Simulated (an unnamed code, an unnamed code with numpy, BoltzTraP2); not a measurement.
# CdGeS2 (invented, alpha-NaFeO2 type): band edges, effective masses and transport, part 2 of 3

Wanted: the gap, valleys, effective masses and constant-relaxation-time transport of CdGeS2 (invented, alpha-NaFeO2 type).

unnamed code; DFT PBE, scalar-relativistic, plane waves, PAW.

So far, gap on the ground-state mesh (eV): step 2 (a first look on a coarse mesh) 0.421; step 3 (relaxing cell and atoms, k-mesh 12×12×12, smearing width 0.02 eV) 0.570. The relaxed cell has a = 3.898, c = 18.762 Å (conventional setting).

## 4. Tight relaxation

The runs that follow take small differences, which need a base closer to rest than an ordinary relaxation gives.

File input.yaml:

```yaml
crystal:
  lattice:
    - [1.9489213106, 1.1252100749, 6.253880907]
    - [-1.9489213106, 1.1252100749, 6.253880907]
    - [0.0, -2.250420655, 6.2538808161]
  atoms:
    - { symbol: Cd, position: [1.0, 0.0, 0.0] }
    - { symbol: Ge, position: [0.5, 0.5, 0.5] }
    - { symbol: S, position: [0.2492990163, 0.2492990163, 0.2492990163] }
    - { symbol: S, position: [0.7507009837, 0.7507009837, 0.7507009837] }
kpoints:
  mp_grid: { grid: [12, 12, 12] }
hamiltonian:
  xc: pbe
scf:
  occupations: { method: fixed }
output:
  forces: true
  stress: true
  eigenvalues: true
relax:
  adjacent_minimum: "off"
  f_tol: 0.001
  max_steps: 60
  cell: { stress_tol: 0.01 }
```

The run is started by

```sh
$ dft run input.yaml --threads 2 --pin off --max-ram 5120MiB --backend cpu --events-out ev --progress --plain --runs-dir out
```

Numbers of over 12 decimals in the logs are rounded to 6 here.

Output:

```text
[...]
Crystal: 4 atoms, lattice volume = 82.287 Å³
Basis set: ecut = 420 eV, 1635 PW (Γ), FFT grids on a1−a3, a2−a3, a3, exchange–correlation on 54×54×90 points (8 copies of the dense FFT grid, shifted against one another)
Bands: 28, of which v1, the nominal top of the filled ones, is band 23 counted from 1 (22 counted from 0)
Symmetry: 12 space group operations
[...]
--- Relaxed structure (3 steps of the walk, 3 accepted, 1 SCFs on fresh bases) ---
[...]
cell:  # Å, volume = 82.2906 Å³
    - [1.948949, 1.125226, 6.254015]
    - [-1.948949, 1.125226, 6.254015]
    - [0, -2.250452, 6.254015]
  atoms:
    - { symbol: Cd, position: [1.000000, 0.0, -5.551115123125783e-17] }
    - { symbol: Ge, position: [0.5, 0.5, 0.500000] }
    - { symbol: S, position: [0.249288, 0.249288, 0.249288] }
    - { symbol: S, position: [0.750712, 0.750712, 0.750712] }
[key lines of the parts left out:]
SCF converged after 6 iterations
Free energy (F): -14354.983250 eV
Fermi energy:    9.050488 eV
P = ⅓ Tr σ = 0.0000 GPa (0.000 kbar)
```

The job ended after 12 s (2 threads of AMD EPYC 9R45, shared host; peak memory 0.69 GiB; 23 s of CPU time).

Little changed from the start: no atom moved by 0.005 Å and no cell edge by 0.1 %.

This step gave:

```yaml
pressure: 5.29e-6 GPa
gap_on_the_ground_state_mesh: 0.5695 eV
```

## 5. Bands over the whole zone

A mesh of 18×18×18 points at fixed density shows where the extrema lie and feeds the interpolation.

File input.yaml:

```yaml
crystal:
  lattice:
    - [1.9489488479, 1.1252259735, 6.2540148065]
    - [-1.9489488479, 1.1252259735, 6.2540148065]
    - [0.0, -2.2504524523, 6.2540147156]
  atoms:
    - { symbol: Cd, position: [1.0, 0.0, 0.0] }
    - { symbol: Ge, position: [0.5, 0.5, 0.5] }
    - { symbol: S, position: [0.2492881102, 0.2492881102, 0.2492881102] }
    - { symbol: S, position: [0.7507118898, 0.7507118898, 0.7507118898] }
kpoints:
  mp_grid: { grid: [12, 12, 12] }
  band_path:
    path:
      - [[0.0, 0.0, 0.0], [0.5, 0.5, 0.5], [0.81175238, 0.18824762, 0.5]]
      - [[0.5, -0.18824762, 0.18824762], [0.5, 0.0, 0.0], [0.0, 0.0, 0.0], [0.34412381, -0.34412381, 0.0]]
      - [[0.65587619, 0.0, 0.34412381], [0.5, 0.0, 0.5], [0.0, 0.0, 0.0]]
    npoints: 8
hamiltonian:
  xc: pbe
scf:
  occupations: { method: gaussian, width: 0.01 }
  n_extra_bands: 10
output:
  eigenvalues: true
  boltztrap: { nscf_kmesh: [18, 18, 18] }
checkpoint:
  read: start.run
  write: ck
  compress: false
  write_wavefunctions: false
  write_every: 100000
```

Output:

```text
Warning: checkpoint.read: basis.xc_grid differs: saved 2, current 1 (points along each axis for each point of the dense box; where the key is left out runs that use forces, runs that use the stress, dielectric runs by a finite field, finite-displacement phonons, runs of phonons.displacement_patterns under a GGA or a meta-GGA, phonons by method: dfpt, dielectric runs by the response, runs on support functions, runs on [...]
[...]
Crystal: 4 atoms, lattice volume = 82.291 Å³
Basis set: ecut = 420 eV, 1635 PW (Γ), FFT grids on a1−a3, a2−a3, a3
Bands: 33, of which v1, the nominal top of the filled ones, is band 23 counted from 1 (22 counted from 0)
Symmetry: 12 space group operations
[...]
k-points: 189 of 1728
[...]
SCF iter   6: F=-14354.983241 eV  HF=-14354.983241 eV  |F-HF|=0.00e0  |Δ(HF+E_count)|=  1.82e-12  Δρ=1.93e-8  dr2=1.53e-13  ethr=1.00e-12  ⟨swp⟩=1.0  Hψ=13281  notcnv=0
SCF 1 converged in 6 iterations: F = -14354.983241 eV  dr2 = 1.53e-13
[...]
NSCF: frozen V_eff on 59 k-points
[...]
SCF converged after 6 iterations
Free energy (F): -14354.983241 eV
[...]
Internal energy: -14354.983241 eV  (E = F + TS)
E sigma→0 (E₀):  -14354.983241 eV
Fermi energy:    9.335222 eV
[...]
--- Band table (eV; the first three rows and the last of 189) ---
  k-point 0: bands = [... 19 lower, 7.1768, 7.3502, 7.6550, 7.6550, 10.3886, 11.4561, 11.4561, 12.6622, ... 6 higher]
  k-point 1: bands = [... 19 lower, 7.1269, 7.3296, 7.5545, 7.9372, 10.6797, 11.0515, 11.6302, 13.4045, ... 6 higher]
  k-point 2: bands = [... 19 lower, 6.9368, 7.2698, 7.3193, 8.6704, 10.3557, 11.7295, 12.0509, 13.8079, ... 6 higher]
  k-point 188: bands = [... 19 lower, 7.2921, 7.4368, 7.4368, 8.7725, 10.1347, 12.0408, 12.0408, 13.7484, ... 6 higher]
```

Wall time 9.9 s (2 threads); peak memory 0.97 GiB.

Electronic bands along the path, in eV, zero at the Fermi level of the run; v1 is the highest filled band, c1 the lowest empty one:

```tsv
point	v4	v3	v2	v1	c1	c2	c3	c4
Γ	-2.16	-1.99	-1.68	-1.68	1.05	2.12	2.12	3.33
halfway	-2.12	-1.77	-1.77	-1.12	0.93	2.38	2.38	3.72
T	-2.04	-1.90	-1.90	-0.56	0.80	2.71	2.71	4.41
halfway	-3.12	-2.46	-2.37	-1.05	1.02	2.90	3.30	4.68
H2	-4.29	-2.84	-2.81	-1.01	0.77	3.36	3.83	4.64
jump to H0	-4.29	-2.84	-2.81	-1.01	0.77	3.36	3.83	4.64
halfway	-4.22	-3.35	-3.09	-0.49	1.65	2.85	2.85	5.18
L	-3.67	-3.02	-2.73	-1.73	0.29	3.77	3.79	4.45
halfway	-2.63	-2.28	-2.19	-0.71	1.22	2.85	3.18	4.01
Γ	-2.16	-1.99	-1.68	-1.68	1.05	2.12	2.12	3.33
halfway	-3.61	-3.07	-1.48	-0.27	1.84	2.45	3.17	3.62
S0	-4.05	-3.21	-2.61	-0.99	1.19	2.80	3.95	4.66
jump to S2	-4.05	-3.21	-2.61	-0.99	1.19	2.80	3.95	4.66
halfway	-3.35	-2.61	-2.27	-1.90	1.50	2.20	3.18	4.52
F	-3.65	-3.58	-1.61	-1.53	1.36	2.49	2.68	3.62
halfway	-2.92	-1.92	-1.81	-1.25	0.80	3.21	3.25	4.58
Γ	-2.16	-1.99	-1.68	-1.68	1.05	2.12	2.12	3.33
```

On this path the gap is indirect, 0.54 eV, with the valence top between Γ and S0 and the conduction bottom between T and H2. The least direct gap is 1.36 eV.

## 6. Locating the extrema

An extremum need not lie on a mesh point. Small steps around each candidate give slope and curvature, and a Newton step moves towards the true extremum.

input.yaml, the sections that differ from step 5:

```yaml
kpoints:
  mp_grid: { grid: [12, 12, 12] }
output:
  eigenvalues: true
  eigenstates:
    kpoints:
      - [0.277777778, -0.5, -0.277777778]
      - [0.294072796, -0.516295019, -0.277777778]
      - [0.28718571, -0.490592068, -0.296593646]
      - [0.330067137, -0.44771064, -0.225488419]
      - [0.295952508, -0.504869906, -0.291082606]
      - [0.282647683, -0.518174731, -0.26447295]
      - [0.326274257, -0.474548157, -0.240803617]
      - [0.252325935, -0.548496479, -0.314751938]
      [... 68 more points cut here ...]
# crystal, hamiltonian, scf, checkpoint: as in step 5
```

Output:

```text
[...]
Crystal: 4 atoms, lattice volume = 82.291 Å³
Basis set: ecut = 420 eV, 1635 PW (Γ), FFT grids on a1−a3, a2−a3, a3
Bands: 33, of which v1, the nominal top of the filled ones, is band 23 counted from 1 (22 counted from 0)
Symmetry: 12 space group operations
[...]
k-points: 189 of 1728
[...]
SCF iter   6: F=-14354.983241 eV  HF=-14354.983241 eV  |F-HF|=0.00e0  |Δ(HF+E_count)|=  1.82e-12  Δρ=1.93e-8  dr2=1.53e-13  ethr=1.00e-12  ⟨swp⟩=1.0  Hψ=13281  notcnv=0
SCF 1 converged in 6 iterations: F = -14354.983241 eV  dr2 = 1.53e-13
[...]
SCF converged after 6 iterations
Free energy (F): -14354.983241 eV
[...]
Internal energy: -14354.983241 eV  (E = F + TS)
E sigma→0 (E₀):  -14354.983241 eV
Fermi energy:    9.335222 eV
[...]
--- Band table (eV; the first three rows and the last of 189) ---
  k-point 0: bands = [... 19 lower, 7.1768, 7.3502, 7.6550, 7.6550, 10.3886, 11.4561, 11.4561, 12.6622, ... 6 higher]
  k-point 1: bands = [... 19 lower, 7.1269, 7.3296, 7.5545, 7.9372, 10.6797, 11.0515, 11.6302, 13.4045, ... 6 higher]
  k-point 2: bands = [... 19 lower, 6.9368, 7.2698, 7.3193, 8.6704, 10.3557, 11.7295, 12.0509, 13.8079, ... 6 higher]
  k-point 188: bands = [... 19 lower, 7.2921, 7.4368, 7.4368, 8.7725, 10.1347, 12.0408, 12.0408, 13.7484, ... 6 higher]
```

Run time: 4.1 s. Hardware: 2 threads; peak memory 0.68 GiB.

## 7. Locating the extrema

input.yaml, the sections that differ from step 6:

```yaml
output:
  eigenvalues: true
  eigenstates:
    kpoints:
      - [0.254858812, -0.5, -0.254858812]
      - [0.260290484, -0.505431673, -0.254858812]
      - [0.257994789, -0.496864023, -0.261130768]
      - [0.272288598, -0.482570213, -0.237429025]
      - [0.260917055, -0.501623302, -0.259293754]
      - [0.256482113, -0.506058244, -0.250423869]
      - [0.271024305, -0.491516052, -0.242534091]
      - [0.246374864, -0.516165493, -0.267183532]
      [... 68 more points cut here ...]
# crystal, kpoints, hamiltonian, scf, checkpoint: as in step 6
```

Output:

```text
[...]
Crystal: 4 atoms, lattice volume = 82.291 Å³
Basis set: ecut = 420 eV, 1635 PW (Γ), FFT grids on a1−a3, a2−a3, a3
Bands: 33, of which v1, the nominal top of the filled ones, is band 23 counted from 1 (22 counted from 0)
Symmetry: 12 space group operations
[...]
k-points: 189 of 1728
[...]
--- Band table (eV; the first three rows and the last of 189) ---
  k-point 0: bands = [... 19 lower, 7.1768, 7.3502, 7.6550, 7.6550, 10.3886, 11.4561, 11.4561, 12.6622, ... 6 higher]
  k-point 1: bands = [... 19 lower, 7.1269, 7.3296, 7.5545, 7.9372, 10.6797, 11.0515, 11.6302, 13.4045, ... 6 higher]
  k-point 2: bands = [... 19 lower, 6.9368, 7.2698, 7.3193, 8.6704, 10.3557, 11.7295, 12.0509, 13.8079, ... 6 higher]
  k-point 188: bands = [... 19 lower, 7.2921, 7.4368, 7.4368, 8.7725, 10.1347, 12.0408, 12.0408, 13.7484, ... 6 higher]
[key lines of the parts left out:]
SCF converged after 6 iterations
Free energy (F): -14354.983241 eV
Fermi energy:    9.335222 eV
```

Elapsed: 4.2 s, on 2 threads; peak memory 0.68 GiB.

## 8. Effective masses

Central differences along 13 directions give the curvature at each extremum. Two step lengths are used, which the caption names.

input.yaml, the sections that differ from step 7:

```yaml
output:
  eigenvalues: true
  eigenstates:
    kpoints:
      - [0.0, 0.0, -0.5]
      - [0.002481479, -0.002481479, -0.5]
      - [0.001432682, 0.001432682, -0.502865365]
      - [0.007962859, 0.007962859, -0.492037141]
      - [0.00276773, -0.000741611, -0.502026119]
      - [0.000741611, -0.00276773, -0.497973881]
      - [0.007385262, 0.003875921, -0.494369409]
      - [-0.003875921, -0.007385262, -0.505630591]
      [... 257 more points cut here ...]
# crystal, kpoints, hamiltonian, scf, checkpoint: as in step 7
```

Output:

```text
[...]
Crystal: 4 atoms, lattice volume = 82.291 Å³
Basis set: ecut = 420 eV, 1635 PW (Γ), FFT grids on a1−a3, a2−a3, a3
Bands: 33, of which v1, the nominal top of the filled ones, is band 23 counted from 1 (22 counted from 0)
Symmetry: 12 space group operations
[...]
k-points: 189 of 1728
[...]
SCF iter   6: F=-14354.983241 eV  HF=-14354.983241 eV  |F-HF|=0.00e0  |Δ(HF+E_count)|=  1.82e-12  Δρ=1.93e-8  dr2=1.53e-13  ethr=1.00e-12  ⟨swp⟩=1.0  Hψ=13281  notcnv=0
SCF 1 converged in 6 iterations: F = -14354.983241 eV  dr2 = 1.53e-13
[...]
SCF converged after 6 iterations
Free energy (F): -14354.983241 eV
[...]
Internal energy: -14354.983241 eV  (E = F + TS)
E sigma→0 (E₀):  -14354.983241 eV
Fermi energy:    9.335222 eV
[...]
--- Band table (eV; the first three rows and the last of 189) ---
  k-point 0: bands = [... 19 lower, 7.1768, 7.3502, 7.6550, 7.6550, 10.3886, 11.4561, 11.4561, 12.6622, ... 6 higher]
  k-point 1: bands = [... 19 lower, 7.1269, 7.3296, 7.5545, 7.9372, 10.6797, 11.0515, 11.6302, 13.4045, ... 6 higher]
  k-point 2: bands = [... 19 lower, 6.9368, 7.2698, 7.3193, 8.6704, 10.3557, 11.7295, 12.0509, 13.8079, ... 6 higher]
  k-point 188: bands = [... 19 lower, 7.2921, 7.4368, 7.4368, 8.7725, 10.1347, 12.0408, 12.0408, 13.7484, ... 6 higher]
```

The job ended after 6.3 s (2 threads; peak memory 0.67 GiB).

This step gave:

```
gap                             : 0.5269 eV
least direct gap at the extrema : 1.541 eV
```

Principal masses from central differences at 0.008 and 0.03 1/Å; none where several bands meet, where no mass tensor could be fitted or where the gap at the point is too small for a parabola. Band extrema:

```tsv
band	point	k1	k2	k3	valleys in the zone	degeneracy	E - E_VBM (eV)	direct gap there (eV)	m1 (m_e)	m2 (m_e)	m3 (m_e)	DOS mass of one valley (m_e)	conductivity mass (m_e)	non-parabolicity (1/eV)
conduction	L	0	0	-0.5	3	1	0.539	2.025	0.161	0.196	0.645	0.273	0.233	-
conduction	(0.26,0.5,0.74)	0.2559	-0.5	-0.2559	6	1	0.5269	1.814	0.16	0.193	0.349	0.221	0.21	-
conduction	(0,0.19,0.19)	-0.0019	0.1888	0.1888	6	1	0.8838	1.541	0.168	0.212	0.291	0.218	0.213	-
valence	Γ-S_0 0.60	0	0.205	-0.205	6	1	0	2.529	0.142	0.62	1.52	0.512	0.323	-
valence	(0.38,0.38,0.51)	0.3842	0.3842	-0.4941	6	1	-0.0145	1.79	0.182	1.13	1.31	0.645	0.419	-
```

Cartesian directions of the cell. Directional masses, by row:

```tsv
band	point	branch from the edge	offset from the edge (eV)	m along 100 (m_e)	m along 010 (m_e)	m along 001 (m_e)	m along 110 (m_e)	m along 101 (m_e)	m along 011 (m_e)	m along 111 (m_e)
conduction	L	1	0	0.161	0.619	0.198	0.256	0.178	0.35	0.252
conduction	(0.26,0.5,0.74)	1	0	0.187	0.27	0.191	0.324	0.183	0.229	0.26
conduction	(0,0.19,0.19)	1	0	0.199	0.177	0.291	0.209	0.234	0.219	0.228
valence	Γ-S_0 0.60	1	0	0.211	0.494	0.395	0.174	0.185	0.304	0.153
valence	(0.38,0.38,0.51)	1	0	1.28	0.213	0.589	0.366	0.82	0.687	0.829
```

The refined gap is 0.527 eV, 43 meV under the value on the ground-state mesh, which misses an extremum.

## 9. Boltzmann transport at constant relaxation time

The bands are interpolated by star functions and summed on a fine mesh. With rigid bands and one relaxation time τ, the Seebeck coefficient is free of τ and the conductivities scale with it.

This step: DFT PBE, scalar-relativistic, plane waves, PAW (unnamed code with numpy post-processing).

Numbers from this step:

```yaml
hole_density_of_states_mass_at_300_k: 2.68 m_e, all valleys
electron_density_of_states_mass_at_300_k: 0.933 m_e, all valleys; rough where light
gap_used: 0.5269 eV
```

Rigid bands, constant relaxation time; rows that the mesh does not resolve are left out; y agrees with x. Transport, by row, the first 40 of 48 rows:

```tsv
T (K)	doping (cm^-3, + holes)	mu - E_VBM (eV)	S x (uV/K)	S z (uV/K)	sigma/tau x (1/(Ω m s))	sigma/tau z (1/(Ω m s))	kappa_e/tau x (W/(m K s))	kappa_e/tau z (W/(m K s))	S² sigma/tau x (W/(m K² s))	S² sigma/tau z (W/(m K² s))	R_H, B along z (cm³/C)	Lorenz number (1e-8 V²/K²)	conductivity mass (m_e)	minority/majority carriers	mean S with tau ~ 1/DOS (uV/K)
300	-1.00e21	0.854	-34.4	-34	1.01e20	1.22e20	7.41e14	8.83e14	1.20e11	1.41e11	-0.00508	2.43	0.261	4.90e-16	-11.7
300	-3.00e20	0.6801	-68.2	-68.5	3.35e19	3.99e19	2.26e14	2.71e14	1.56e11	1.87e11	-0.0169	2.26	0.237	1.40e-12	-42.7
300	-1.00e20	0.5972	-126.6	-125.8	1.16e19	1.39e19	7.15e13	8.60e13	1.86e11	2.20e11	-0.0503	2.06	0.228	1.00e-10	-91.5
300	-3.00e19	0.5442	-213.5	-212.1	3.52e18	4.24e18	2.03e13	2.44e13	1.61e11	1.91e11	-0.167	1.92	0.225	2.60e-9	-170
300	-1.00e19	0.5092	-302.7	-300.9	1.18e18	1.42e18	6.60e12	7.98e12	1.08e11	1.29e11	-0.501	1.87	0.224	3.10e-8	-254.5
300	-3.00e18	0.4757	-404.4	-402.5	3.53e17	4.28e17	1.96e12	2.38e12	5.77e10	6.93e10	-1.67	1.85	0.224	3.70e-7	-354.1
300	-1.00e18	0.4466	-498.4	-496.5	1.18e17	1.43e17	6.53e11	7.90e11	2.92e10	3.52e10	-5.01	1.85	0.224	3.40e-6	-447.5
300	-1.00e17	0.3868	-696	-694.3	1.18e16	1.43e16	6.94e10	8.18e10	5.71e9	6.89e9	-50	1.94	0.223	3.50e-4	-645.2
300	1.00e17	0.181	831.1	830.9	8.09e15	5.61e15	5.11e10	3.92e10	5.59e9	3.88e9	24.6	2.16	0.388	3.50e-4	764.5
300	1.00e18	0.1214	633.9	634.5	8.08e16	5.61e16	4.51e11	3.19e11	3.25e10	2.26e10	2.47	1.87	0.388	3.50e-6	572.4
300	3.00e18	0.0929	539.4	540.1	2.42e17	1.68e17	1.35e12	9.54e11	7.05e10	4.90e10	0.823	1.87	0.389	3.90e-7	478.1
300	1.00e19	0.0613	436.2	436.9	8.06e17	5.60e17	4.51e12	3.18e12	1.53e11	1.07e11	0.247	1.87	0.389	3.40e-8	375.8
300	3.00e19	0.0316	343.2	343.9	2.41e18	1.67e18	1.35e13	9.55e12	2.84e11	1.98e11	0.0825	1.88	0.391	3.60e-9	284.9
300	1.00e20	-0.004	244.4	245.3	7.94e18	5.51e18	4.53e13	3.21e13	4.74e11	3.31e11	0.0249	1.91	0.395	2.70e-10	192.1
300	3.00e20	-0.0446	161.8	163.1	2.32e19	1.61e19	1.39e14	9.86e13	6.07e11	4.29e11	0.00832	2.01	0.406	1.90e-11	118
300	1.00e21	-0.1135	90.1	92.9	7.31e19	5.14e19	4.70e14	3.37e14	5.93e11	4.44e11	0.00245	2.15	0.428	3.90e-13	58.8
600	-1.00e21	0.8433	-71	-68.4	1.01e20	1.20e20	1.45e15	1.67e15	5.08e11	5.62e11	-0.00512	2.37	0.263	3.00e-8	-28.2
600	-3.00e20	0.6646	-125.8	-125.7	3.26e19	3.90e19	4.15e14	4.92e14	5.16e11	6.17e11	-0.0169	2.11	0.243	3.10e-6	-84.6
600	-1.00e20	0.5667	-202.2	-201.9	1.12e19	1.34e19	1.32e14	1.58e14	4.59e11	5.47e11	-0.0506	1.96	0.236	6.30e-5	-156.5
600	-3.00e19	0.489	-298.1	-297.8	3.41e18	4.08e18	4.07e13	4.77e13	3.03e11	3.62e11	-0.168	1.97	0.233	9.40e-4	-249.9
600	-1.00e19	0.4281	-383.1	-385.5	1.16e18	1.38e18	2.00e13	2.04e13	1.69e11	2.05e11	-0.493	2.73	0.231	0.0091	-339.5
600	-3.00e18	0.3686	-415.2	-442.8	3.96e17	4.65e17	2.56e13	2.05e13	6.83e10	9.11e10	-1.35	9.5	-	0.088	-424.4
600	-1.00e18	0.3309	-289.9	-382.1	2.27e17	2.50e17	3.97e13	3.15e13	1.91e10	3.65e10	-1.88	26.3	-	0.37	-449.9
600	-1.00e17	0.3081	-98.2	-246.2	1.87e17	1.90e17	4.74e13	4.00e13	1.80e9	1.15e10	-1.58	39.8	-	0.9	-426
600	1.00e17	0.3028	-42.9	-201.1	1.83e17	1.81e17	4.83e13	4.16e13	3.36e8	7.34e9	-1.41	42.1	-	0.9	-412.7
600	1.00e18	0.2801	203	34.6	1.87e17	1.66e17	4.72e13	4.52e13	7.72e9	1.99e8	-0.512	43	-	0.38	-307.3
600	3.00e18	0.2428	464.3	377.4	2.78e17	2.12e17	3.33e13	3.61e13	5.99e10	3.03e10	0.321	22.3	-	0.089	28.3
600	1.00e19	0.1845	507.1	497.6	7.60e17	5.42e17	1.87e13	1.89e13	1.95e11	1.34e11	0.222	4.55	0.414	0.0094	382.6
600	3.00e19	0.1273	430.2	432.2	2.23e18	1.58e18	2.60e13	2.08e13	4.13e11	2.94e11	0.0798	2.01	0.421	0.001	375.2
600	1.00e20	0.0621	329.9	333.3	7.38e18	5.21e18	7.52e13	5.55e13	8.03e11	5.79e11	0.0241	1.72	0.423	8.90e-5	285.7
600	3.00e20	-0.0032	239.2	243	2.18e19	1.55e19	2.23e14	1.63e14	1.25e12	9.14e11	0.00798	1.71	0.429	8.40e-6	200.8
600	1.00e21	-0.0939	146.2	150.4	7.01e19	5.03e19	7.38e14	5.42e14	1.50e12	1.14e12	0.00231	1.77	0.444	4.40e-7	122.8
900	-1.00e21	0.8254	-105.5	-100.2	9.93e19	1.17e20	2.07e15	2.30e15	1.11e12	1.17e12	-0.00516	2.27	0.268	1.70e-5	-48
900	-3.00e20	0.6366	-172.7	-170.8	3.18e19	3.78e19	6.21e14	7.02e14	9.48e11	1.10e12	-0.017	2.13	0.25	6.30e-4	-118.6
900	-1.00e20	0.5194	-249.3	-250	1.10e19	1.31e19	2.56e14	2.70e14	6.83e11	8.18e11	-0.0499	2.48	0.243	0.0085	-198.6
900	-3.00e19	0.4211	-290.3	-310.4	3.82e18	4.46e18	2.54e14	2.14e14	3.22e11	4.30e11	-0.135	6.62	-	0.092	-280.5
900	-1.00e19	0.3637	-204.7	-272.7	2.24e18	2.46e18	3.68e14	3.00e14	9.36e10	1.83e11	-0.186	16.6	-	0.39	-309.5
900	-3.00e18	0.3379	-106.6	-205.8	1.92e18	2.00e18	4.19e14	3.54e14	2.18e10	8.45e10	-0.17	22.7	-	0.75	-303.3
900	-1.00e18	0.3302	-70.4	-178	1.86e18	1.90e18	4.30e14	3.69e14	9.23e9	6.02e10	-0.159	24.3	-	0.91	-297.2
900	-1.00e17	0.3267	-53.3	-164.3	1.84e18	1.86e18	4.34e14	3.76e14	5.23e9	5.02e10	-0.152	24.9	-	0.99	-293.8
```

Mean of the diagonal. Seebeck coefficient against p-type doping:

```tsv
p-type doping (cm^-3)	300 K (μV/K)	600 K (μV/K)	900 K (μV/K)
1.0e17	831	-95.6	-86.6
1.0e18	634	147	-70.1
3.0e18	540	435	-32
1.0e19	436	504	101
3.0e19	343	431	312
1.0e20	245	331	354
3.0e20	162	240	279
1.0e21	91	148	181
```

Table of density of states by energy, zero at the valence-band maximum; read off at these points:

```tsv
energy (eV)	density of states (states/eV/cell)
-1.50	3.22
-1.40	2.93
-1.30	2.16
-1.20	0.965
-1.10	0.941
-1.00	0.991
-0.90	1.02
-0.80	1.05
-0.70	1.14
-0.60	1.30
-0.50	1.31
-0.40	1.35
-0.30	1.44
-0.20	1.53
-0.16	1.59
-0.10	0.951
0.00	0.044
0.10	0
0.20	0
0.30	0
0.40	0
0.50	0
0.60	0.167
0.70	0.275
0.80	0.366
0.90	0.497
1.00	0.676
1.10	0.908
1.20	1.08
1.30	1.40
1.40	1.85
1.50	2.25
1.58	2.40
1.60	2.33
1.70	2.08
1.80	1.82
1.90	1.62
2.00	1.33
```

The hot, lightly doped rows show conduction by both carriers. Its onset is set by the gap, which a semilocal level does not get right.

Settings: bands on 18×18×18 points, 3241 star functions (5 a point), sums on 120×120×120; no shift of the gap.

The thermal density-of-states mass of electrons, 0.93 mₑ, differs from 0.73 mₑ from the curvature and the valley count: further valleys within a few kT add their states.

(Part 2 of 3 ends here.)

[Launcher and loader lines and one remark on files are left out of these logs.]

[Logs are printed without paths, hosts, clocks, repeated set-up lines and the standing remarks that a program may print on its own settings, such as how far it seeks lower states.]

[Hosts, paths, dates, database ids (printed as entryN), source tags and the programs' standing remarks are cut or masked in the printed files.]
